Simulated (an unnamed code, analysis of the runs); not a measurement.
# Scatterers in a linear Se chain

Aim: how strongly do single defects scatter electrons in this chain?

Main program and level: unnamed code; DFT LDA, plane waves, PAW; relaxation of a chain's period, in the first sound run; inputs show where later runs differ.

This is a report of a sequence of runs, with most program output left out.

### 1. The starting structure

The cell holds 1 atom: 1 Se. Its edges and angles: a = 7.500 Å, b = 7.500 Å, c = 2.232 Å, α = 90.0°, β = 90.0°, γ = 90.0°. Vacuum lies along a and b. The structure's axis is c.

### 2. Relaxation of atoms and period

Band widths follow the bond lengths, so the chain is relaxed first. The atoms and the third cell vector are free; the box across stays fixed as vacuum. Moments are seeded so that a magnetic state can form if it lies lower. A Fermi-Dirac smearing is set since the result may be a metal. The pressure printed is a third of the stress's trace over the whole box, vacuum included; only the stress along the axis is relaxed.

Contents of input.yaml:

```yaml
crystal:
  lattice:
    - [7.5, 0.0, 0.0]
    - [0.0, 7.5, 0.0]
    - [0.0, 0.0, 2.232]
  atoms:
    - { symbol: Se, position: [0.5, 0.5, 0.0], spin: 0.3 }
magnetization:
  spin_polarized: true
kpoints:
  mp_grid: { grid: [1, 1, 36] }
scf:
  occupations: { method: fermi_dirac, width: 0.05 }
hamiltonian:
  xc: lda
relax:
  cell: { fix: [a, b, alpha, beta, gamma] }
  max_steps: 60
```

The run is started by

```console
$ dft run input.yaml --threads 4 --pin off --max-ram 8192MiB --backend cpu --events-out ev --progress --plain --runs-dir out
```

It took 10 s on 4 threads of Arm Neoverse V1, shared host; peak memory 0.37 GiB.

Relaxation path:

```tsv
step	energy less that of the first step (eV)	largest force component (eV/Å)	pressure (GPa)	volume (Å³)
1	0.0000	0.0000	1.80	125.55
2	-0.0863	0.0000	0.29	130.43
3	-0.0883	0.0000	0.10	131.19
4	-0.0884	0.0000	0.05	131.38
5*	-0.0886	0.0000	0.05	131.38
```

Relaxation steps marked * repeat the geometry before them on a plane-wave basis chosen anew for their cell, so energy and pressure can jump there.

```tsv
cell as run	before	after	change
c (Å)	2.232	2.336	+4.6 %
```

The relaxed structure:

```
Se
1.0
     7.50000    0.00000    0.00000
     0.00000    7.50000    0.00000
     0.00000    0.00000    2.33573
Se
1
Cartesian
  3.7500 3.7500 0.0000
```

This step gave:

```
energy at zero smearing    : -5382.4201 eV
cell length along the wire : 2.336 Å
```

The cell's length comes to 2.336 Å with no moment.

### 3. The perfect wire

This step: DFT LDA, plane waves, PAW; channels and complex bands of a perfect chain (unnamed code).

At the relaxed period the Bloch states of the perfect chain are found at each energy: those that move forward count the open channels, and those that decay describe how a disturbance dies away inside the wire itself. An energy step of 0.035 eV is under the 0.039 eV that the program asks for its thermal average at 300 K.

Contents of input.yaml:

```yaml
crystal:
  lattice:
    - [7.5, 0.0, 0.0]
    - [0.0, 7.5, 0.0]
    - [0.0, 0.0, 2.335727853]
  atoms:
    - { symbol: Se, position: [0.5, 0.5, 0.0] }
kpoints:
  mp_grid: { grid: [1, 1, 35] }
scf:
  occupations: { method: fermi_dirac, width: 0.05 }
hamiltonian:
  xc: lda
output:
  transmission:
    e_range: [-2, 2]
    de: 0.035
    kmesh: [1, 1]
    reduced_basis: true
    leads: [[0, 0]]
```

The job ended after 8.4 s (4 threads; peak memory 0.41 GiB; 24 s of CPU time).

Numbers from this step:

```yaml
energy_at_zero_smearing: -5382.4130 eV
channels_at_the_energy_nearest_the_fermi_level_one_spin: 3
conductance_of_the_lead_as_this_run_defines_it: 3.000 G₀
band_gap: 0 eV
```

Open channels of the lead, one spin against energy, zero at the Fermi level:

energy (eV), open channels of the lead, one spin and a bar from the least value:
```
   -2.000       3.00 ##############################
   -1.790       3.00 ##############################
   -1.615       3.00 ##############################
   -1.405       3.00 ##############################
   -1.195       3.00 ##############################
   -0.985       3.00 ##############################
   -0.810       3.00 ##############################
   -0.600       3.00 ##############################
   -0.390       3.00 ##############################
   -0.215       3.00 ##############################
   -0.005       3.00 ##############################
    0.205       3.00 ##############################
    0.415       3.00 ##############################
    0.590       3.00 ##############################
    0.800       3.00 ##############################
    1.010       3.00 ##############################
    1.185       1.00 
    1.395       1.00 
    1.605       1.00 
    1.815       1.00
```

The slowest values at each energy, most degenerate partners merged, listed up to 1.5 1/Å. Table of Im kz of the slowest decaying states by energy, zero at the Fermi level:

```tsv
energy (eV)	decay 1 (Å⁻¹)	decay 2 (Å⁻¹)	decay 3 (Å⁻¹)	decay 4 (Å⁻¹)
-2.0000	1.26	1.43	-	-
-1.7550	1.23	1.41	-	-
-1.5100	1.21	1.39	1.49	-
-1.2650	1.18	1.36	1.46	1.50
-0.9850	1.15	1.34	1.44	1.47
-0.7400	1.12	1.31	1.42	1.45
-0.4950	1.09	1.29	1.39	1.43
-0.2500	1.06	1.26	1.37	1.41
-0.0050	1.03	1.24	1.35	1.38
0.2400	0.995	1.21	1.32	1.36
0.4850	0.961	1.18	1.30	1.34
0.7650	0.922	1.15	1.27	1.31
1.0100	0.886	1.12	1.24	1.29
1.2550	0.134	0.848	1.09	1.21
1.5000	0.184	0.809	1.06	1.19
1.7450	0.219	0.768	1.03	1.16
```

By hand: the program gives 4.1323 × 10^14 S/m² over the cell's cross-section of 56.25 Å² = 5.625 × 10^-19 m², so one cell conducts 2.324 × 10^-4 S. Divided by G0 = 2e²/h = 7.748 × 10^-5 S this is 3.00 G0, a resistance of 4.30 kΩ.

At the computed energy nearest the Fermi level there are 3 channels a spin, and the thermal average gives 3.00 G₀.

### 4. Relaxing the junction

This step: DFT LDA, plane waves, PAW; relaxation of a junction in a chain, ends held (unnamed code).

System of this step: linear Se chain, Li placed at the side, top site. The cell holds 15 atoms: 14 Se and 1 Li. Its edges and angles: a = 7.500 Å, b = 7.500 Å, c = 32.700 Å, α = 90.0°, β = 90.0°, γ = 90.0°. Regions: held atoms, 8 atoms (8 Se); free atoms, 7 atoms (6 Se and 1 Li). Vacuum lies along a and b. The structure's axis is c.

7 atoms at the defect are free to relax, while 8 stay where the perfect chain has them, so that the ends still repeat as a lead.

Contents of input.yaml:

```yaml
crystal:
  lattice:
    - [7.5, 0.0, 0.0]
    - [0.0, 7.5, 0.0]
    - [0.0, 0.0, 32.7001899415]
  atoms:
    - { symbol: Se, position: [0.5, 0.5, 0.0] }
    - { symbol: Se, position: [0.5, 0.5, 0.071428571] }
    - { symbol: Se, position: [0.5, 0.5, 0.142857143] }
    - { symbol: Se, position: [0.5, 0.5, 0.214285714] }
    - { symbol: Se, position: [0.5, 0.5, 0.285714286] }
    - { symbol: Se, position: [0.5, 0.5, 0.357142857] }
    - { symbol: Se, position: [0.5, 0.5, 0.428571429] }
    - { symbol: Se, position: [0.5, 0.5, 0.5] }
    - { symbol: Se, position: [0.5, 0.5, 0.571428571] }
    - { symbol: Se, position: [0.5, 0.5, 0.642857143] }
    - { symbol: Se, position: [0.5, 0.5, 0.714285714] }
    - { symbol: Se, position: [0.5, 0.5, 0.785714286] }
    - { symbol: Se, position: [0.5, 0.5, 0.857142857] }
    - { symbol: Se, position: [0.5, 0.5, 0.928571429] }
    - { symbol: Li, position: [0.5, 0.820746667, 0.5] }
kpoints:
  mp_grid: { grid: [1, 1, 2] }
scf:
  occupations: { method: fermi_dirac, width: 0.05 }
hamiltonian:
  xc: lda
relax:
  constraints: [{ sites: [0, 1, 2, 3, 10, 11, 12, 13] }]
  f_tol: 0.03
  max_steps: 40
```

Run time: 6.4 min. Hardware: 4 threads; peak memory 2.4 GiB; 15 min of CPU time.

Relaxation path (22 of 40):

```tsv
step	energy less that of the first step (eV)	largest force component (eV/Å)
1	0.0000	0.7651
3	-0.3341	0.9994
5	-0.9297	0.3305
7	-0.9962	0.1692
8	-1.0042	0.1157
10	-1.0265	0.1977
12	-1.0476	0.1271
14	-1.0619	0.1133
16	-1.1104	0.1654
18	-1.2077	0.1301
20	-1.2595	0.1070
21	-1.2408	0.3808
23	-1.2676	0.0449
25	-1.2762	0.0153
27	-1.2785	0.0220
29	-1.2803	0.0457
31	-1.2842	0.0772
33	-1.3079	0.1042
34	-1.3275	0.1041
36	-1.3596	0.2301
38	-1.3829	0.0650
40	-1.3845	0.0292
```

Relaxation steps 21, 39 were tried and not accepted.

The atoms that moved most (Å):

```tsv
atom	dx	dy	dz	length
Li15	0.000	-2.698	-1.049	2.894
Se8	0.000	-1.263	1.285	1.802
Se6	0.000	-1.393	-1.002	1.716
Se7	0.000	-1.256	-1.077	1.654
Se10	0.000	-1.088	0.263	1.119
Se9	0.000	0.265	0.637	0.690
Se5	0.000	0.547	-0.029	0.548
```

Numbers from this step:

```
energy at zero smearing : -75557.7005 eV
```

The largest force component on a free atom ends at 0.029 eV/Å, under the limit of 0.03. Li ends nearest to Se at 2.53 Å and Se at 2.55 Å. 6 atoms of the wire itself, hydrogen apart, moved by over 0.45 Å, up to 1.80 Å.

### 5. Transmission between the leads, 15 atoms, defect Li placed at the side, top site

This step: DFT LDA, plane waves, PAW; transmission of a junction in a chain (unnamed code).

The cell is now read as a scatterer between two semi-infinite leads, named by two sites one period apart. The scattering states in its self-consistent potential are matched to the leads' states at each energy. One point across is taken, as for a wire in vacuum.

Contents of input.yaml:

```yaml
crystal:
  lattice:
    - [7.5, 0.0, 0.0]
    - [0.0, 7.5, 0.0]
    - [0.0, 0.0, 32.7001899415]
  atoms:
    - { symbol: Se, position: [0.5, 0.5, 0.0] }
    - { symbol: Se, position: [0.5, 0.5, 0.071428571] }
    - { symbol: Se, position: [0.5, 0.5, 0.142857143] }
    - { symbol: Se, position: [0.5, 0.5, 0.214285714] }
    - { symbol: Se, position: [0.5, 0.5729598829, 0.2848360474] }
    - { symbol: Se, position: [0.5, 0.3142393941, 0.3264967527] }
    - { symbol: Se, position: [0.5, 0.332593577, 0.3956402421] }
    - { symbol: Se, position: [0.5, 0.3315964774, 0.5393060097] }
    - { symbol: Se, position: [0.5, 0.535384802, 0.5909190114] }
    - { symbol: Se, position: [0.5, 0.3549217369, 0.6508961737] }
    - { symbol: Se, position: [0.5, 0.5, 0.714285714] }
    - { symbol: Se, position: [0.5, 0.5, 0.785714286] }
    - { symbol: Se, position: [0.5, 0.5, 0.857142857] }
    - { symbol: Se, position: [0.5, 0.5, 0.928571429] }
    - { symbol: Li, position: [0.5, 0.4610756959, 0.4679240848] }
kpoints:
  mp_grid: { grid: [1, 1, 4] }
scf:
  occupations: { method: fermi_dirac, width: 0.05 }
hamiltonian:
  xc: lda
output:
  transmission:
    e_range: [-2, 2]
    de: 0.035
    kmesh: [1, 1]
    reduced_basis: true
    leads: [[13, 0]]
  dos: { projected: true, e_range: [-4, 3] }
  write_potential: true
  write_density: true
  volumetric_format: npy
```

Elapsed: 54 s, on 4 threads; peak memory 2.9 GiB.

Numbers from this step:

```
energy at zero smearing                                      : -75557.7028 eV
transmission at the energy nearest the Fermi level, one spin : 0.1652
step of the lead's Hamiltonian                               : 15.2 meV
conductance of the junction                                  : 0.1604 G₀
```

Transmission, one spin against energy, zero at the Fermi level:

```tsv
energy (eV)	transmission, one spin
-2.000	0.00414
-1.895	0.00462
-1.790	0.00569
-1.685	0.00739
-1.615	0.00757
-1.510	0.00712
-1.405	0.00721
-1.300	0.00738
-1.195	0.00919
-1.090	0.0103
-0.985	0.0120
-0.915	0.0136
-0.810	0.0171
-0.705	0.0229
-0.600	0.0329
-0.495	0.0512
-0.390	0.0858
-0.285	0.146
-0.215	0.193
-0.110	0.223
-0.005	0.165
0.100	0.0923
0.205	0.0564
0.310	0.0460
0.415	0.0464
0.485	0.0494
0.590	0.0561
0.695	0.0645
0.800	0.0739
0.905	0.0825
1.010	0.108
1.115	0.163
1.185	0.212
1.290	0.301
1.395	0.378
1.500	0.401
1.605	0.371
1.710	0.325
1.815	0.285
1.885	0.261
```

Open channels of the lead, one spin against energy, zero at the Fermi level:

```tsv
energy (eV)	open channels of the lead, one spin
-2.000	3
-1.895	3
-1.790	3
-1.685	3
-1.615	3
-1.510	3
-1.405	3
-1.300	3
-1.195	3
-1.090	3
-0.985	3
-0.915	3
-0.810	3
-0.705	3
-0.600	3
-0.495	3
-0.390	3
-0.285	3
-0.215	3
-0.110	3
-0.005	3
0.100	3
0.205	3
0.310	3
0.415	3
0.485	3
0.590	3
0.695	3
0.800	3
0.905	3
1.010	1
1.115	1
1.185	1
1.290	1
1.395	1
1.500	1
1.605	1
1.710	1
1.815	1
1.885	1
```

Projected DOS an atom over height of the atomic layer and energy from the Fermi level. Layers: Se Se Se Se Se Se Se Li Se Se Se Se Se Se Se (hydrogen named only where alone); broadened by a Gaussian of 0.15 eV, since few k-points sample the long cell.

Values in states/eV, 22 rows by 15 columns, each cell a mean:
```
0.18 0.15 0.21 0.35 0.29 0.84 0.74 0.13 0.17 0.24 0.22 0.19 0.07 0.19 0.09
0.27 0.23 0.23 0.26 0.18 0.47 0.41 0.08 0.11 0.15 0.13 0.17 0.15 0.25 0.22
1.16 0.97 0.71 0.40 0.19 0.11 0.06 0.01 0.06 0.14 0.19 0.35 0.69 0.97 1.16
1.40 1.27 1.10 0.78 0.56 0.31 0.24 0.02 0.21 0.38 0.58 0.72 1.12 1.29 1.42
0.69 0.85 0.96 0.95 0.96 0.68 0.68 0.05 0.43 0.58 1.00 0.91 1.01 0.80 0.73
0.63 0.92 1.05 0.74 0.81 0.97 0.91 0.02 0.77 0.91 0.80 0.71 1.02 0.93 0.64
0.35 0.79 1.00 0.49 0.42 0.94 1.04 0.00 1.12 1.03 0.40 0.44 0.93 0.86 0.39
0.72 0.21 0.72 0.82 0.14 0.60 1.08 0.01 1.08 0.66 0.15 0.81 0.68 0.24 0.73
0.97 0.12 0.74 1.09 0.14 0.39 0.96 0.01 0.83 0.40 0.15 1.07 0.72 0.16 0.92
0.76 0.74 0.43 0.90 0.74 0.11 0.69 0.03 0.70 0.10 0.68 0.67 0.53 0.87 0.48
0.80 1.18 0.60 1.05 1.08 0.12 1.80 0.05 0.80 0.11 0.94 0.90 0.74 1.11 0.79
0.62 0.70 0.85 0.45 1.15 0.11 2.21 0.05 1.20 0.16 1.00 0.59 0.81 0.58 0.82
0.69 0.59 0.83 0.48 1.16 0.14 1.91 0.10 2.70 0.25 1.11 0.44 0.86 0.55 0.74
0.61 0.73 0.60 0.71 0.82 0.21 1.08 0.05 1.92 0.26 0.80 0.55 0.73 0.62 0.72
0.80 1.12 0.45 1.41 0.69 0.36 0.76 0.02 0.97 0.35 0.62 1.30 0.41 1.21 0.67
1.17 1.14 0.88 1.74 1.04 0.57 0.69 0.02 0.70 0.57 1.06 1.60 0.82 1.26 1.04
1.34 0.60 1.73 1.48 0.51 0.62 0.49 0.01 0.54 0.70 0.58 1.60 1.59 0.62 1.47
0.86 1.71 1.90 0.69 0.15 0.63 0.30 0.00 0.35 0.68 0.19 0.79 1.92 1.70 0.91
2.15 2.36 1.67 0.72 0.90 1.69 0.59 0.01 0.37 0.95 0.69 0.64 1.63 2.35 2.19
1.58 1.31 1.07 1.17 1.89 2.80 0.93 0.02 0.58 1.75 1.83 1.14 0.90 1.23 1.60
0.28 0.29 0.28 0.40 0.69 1.14 0.36 0.02 0.47 1.20 0.93 0.63 0.37 0.25 0.24
0.24 0.28 0.14 0.19 0.40 1.10 0.36 0.04 0.64 1.22 0.39 0.41 0.32 0.18 0.11
```
Columns: height of the atomic layer (Å) from 0 to 30.4 (not evenly spaced); rows upwards: energy from the Fermi level (eV) from -3.98 to 1.47.

By hand: the program gives 2.2096 × 10^13 S/m² over the cell's cross-section of 56.25 Å² = 5.625 × 10^-19 m², so one cell conducts 1.243 × 10^-5 S. Divided by G0 = 2e²/h = 7.748 × 10^-5 S this is 0.160 G0, a resistance of 80.5 kΩ.

The conductance is 0.160 G₀, with 3 channels a spin open in the lead. The lead's Hamiltonian steps by 15.2 meV, which the program lets pass, though it counts in the error estimate. The largest term of the program's error estimate is 26 %.

### 6. Conductance and thermopower from T(E), 15 atoms

This step: Landauer integrals over the computed T(E), interpolated linearly between its energies (analysis of the runs above).

Conductance and thermopower are moments of T(E) over the thermal window; sliding the window along E stands for a gate that leaves T(E) rigid.

This step gave:

```yaml
conductance_at_300_k_interpolated_from_t_e: 0.1603 G₀
thermopower_at_300_k: 30.10 μV/K
lorenz_number_over_l0: 0.9352
```

T(E) held rigid; rough near sharp steps of T(E). Conductance at 300 K against shift of the leads' level:

```tsv
shift of the leads' level (eV)	conductance at 300 K (G₀)
-1.6	0.00743
-1.4	0.00726
-1.2	0.00908
-1.0	0.0118
-0.8	0.0178
-0.6	0.0338
-0.4	0.0842
-0.2	0.196
0.0	0.160
0.2	0.0602
0.4	0.0466
0.6	0.0570
0.8	0.0738
1.0	0.106
1.2	0.226
1.4	0.375
1.6	0.371
```

T(E) held rigid; rough near sharp steps of T(E). Thermopower at 300 K against shift of the leads' level:

shift of the leads' level (eV), thermopower at 300 K (μV/K) and a bar from the least value:
```
    -1.65       -3.9 #############
    -1.55        2.7 ################
    -1.40       -3.0 ##############
    -1.30       -8.5 ############
    -1.20      -10.1 ###########
    -1.10       -9.4 ###########
    -0.95      -13.4 ##########
    -0.85      -16.9 ########
    -0.75      -21.2 ######
    -0.65      -26.3 ####
    -0.50      -34.3 #
    -0.40      -37.0 
    -0.30      -32.2 ##
    -0.15       -5.2 #############
    -0.05       19.6 #######################
     0.05       37.1 ##############################
     0.15       35.5 #############################
     0.30        8.7 ###################
     0.40       -3.0 ##############
     0.50       -7.9 ############
     0.65       -9.6 ###########
     0.75       -9.3 ###########
     0.85       -8.3 ############
     0.95      -19.3 #######
     1.10      -28.1 ####
     1.20      -25.4 #####
     1.30      -18.8 #######
     1.40       -8.9 ###########
     1.55        4.5 #################
     1.65        8.6 ##################
```

The two levels move by half the bias each and T(E) is held rigid. Current from the zero-bias T(E) against bias:

```tsv
bias (V)	current from the zero-bias T(E) (μA)
0.000	0
0.100	1.24
0.200	2.45
0.300	3.61
0.400	4.67
0.500	5.59
0.600	6.37
0.700	7.03
0.800	7.58
0.900	8.05
1.000	8.47
1.100	8.85
1.200	9.21
1.300	9.56
1.400	9.90
1.500	10.2
1.600	10.6
1.700	11.0
1.800	11.3
1.900	11.7
2.000	12.1
```

By hand, Mott's formula: S = −(π²k²T/3e) d ln T/dE, and π²k²T/3e = 7.33 μV/K × eV at 300 K. The computed T is 0.212 at -0.075 eV and 0.113 at +0.065 eV, so d ln T/dE ≈ -4.49 per eV and S ≈ 32.9 μV/K, against 30.1 from the integrals.

The thermopower is 30.1 μV/K. The Lorenz ratio is 0.94, where the Wiedemann-Franz law gives 1. Moving the level by up to 0.1 eV either way gives 7.3 to 39 μV/K.

(Part 1 of 2 ends here.)

[Logs are printed without paths, hosts, clocks, repeated set-up lines and the standing remarks that a program may print on its own settings, such as how far it seeks lower states.]

[Hosts, paths, dates, database ids (printed as entryN), source tags and the programs' standing remarks are cut or masked in the printed files.]
